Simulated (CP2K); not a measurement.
Two runs for the F K edge of fluoroform. Run A: CP2K XAS_TDP, all-electron GAPW, PBEh(45%), aug-cc-pVTZ, TDA, no relativity. Run B differs in one setting.

First lines with a strength over 0.0015. A:

```csv
atom,energy (eV),states,"strength, one atom"
"F1 (bonded to C), 3 alike",684.10,1,0.0333
,684.80,1,0.0041
,685.45,1,0.0079
,685.77,1,0.0040
,686.03,1,0.0113
```

B:

```csv
atom,energy (eV),states,"strength, one atom"
"F1 (bonded to C), 3 alike",690.57,1,0.0470
,692.59,1,0.0032
,693.16,1,0.0111
,693.60,1,0.0048
,693.79,1,0.0085
```

Q: Which was it: GW2X switched on, the functional, scalar relativity switched on, the basis?

The functional (functional from PBEh(45%) to PBEh(60%); the lines alone don't name the new value). A functional moves all lines by electronvolts and changes their spacings and strengths. Against PBEh(45%) in aug-cc-pVTZ, the leading line moves by +6.47 eV, to 690.57 eV; the strength of F1's goes from 0.0333 to 0.0470. The next line of F1 over the strength cut lies 2.02 eV higher, against 0.70.

Measured cost of the runs behind these results (CP2K, core-level spectrum, CHF3, 5 atoms, basis aug-cc-pVTZ), all on 2 threads of Arm Neoverse V2, shared host:

| level | wall time |
| --- | --- |
| PBEh(45%), all-electron | 19 s |
| PBEh(60%), all-electron | 42 s |

[Banner, clock and machine lines of the logs are left out without a mark of their own.]

[Logs are printed without paths, hosts, clocks, repeated set-up lines and the standing remarks that a program may print on its own settings, such as how far it seeks lower states.]

[Hosts, paths, dates, database ids (printed as entryN), source tags and the programs' standing remarks are cut or masked in the printed files.]
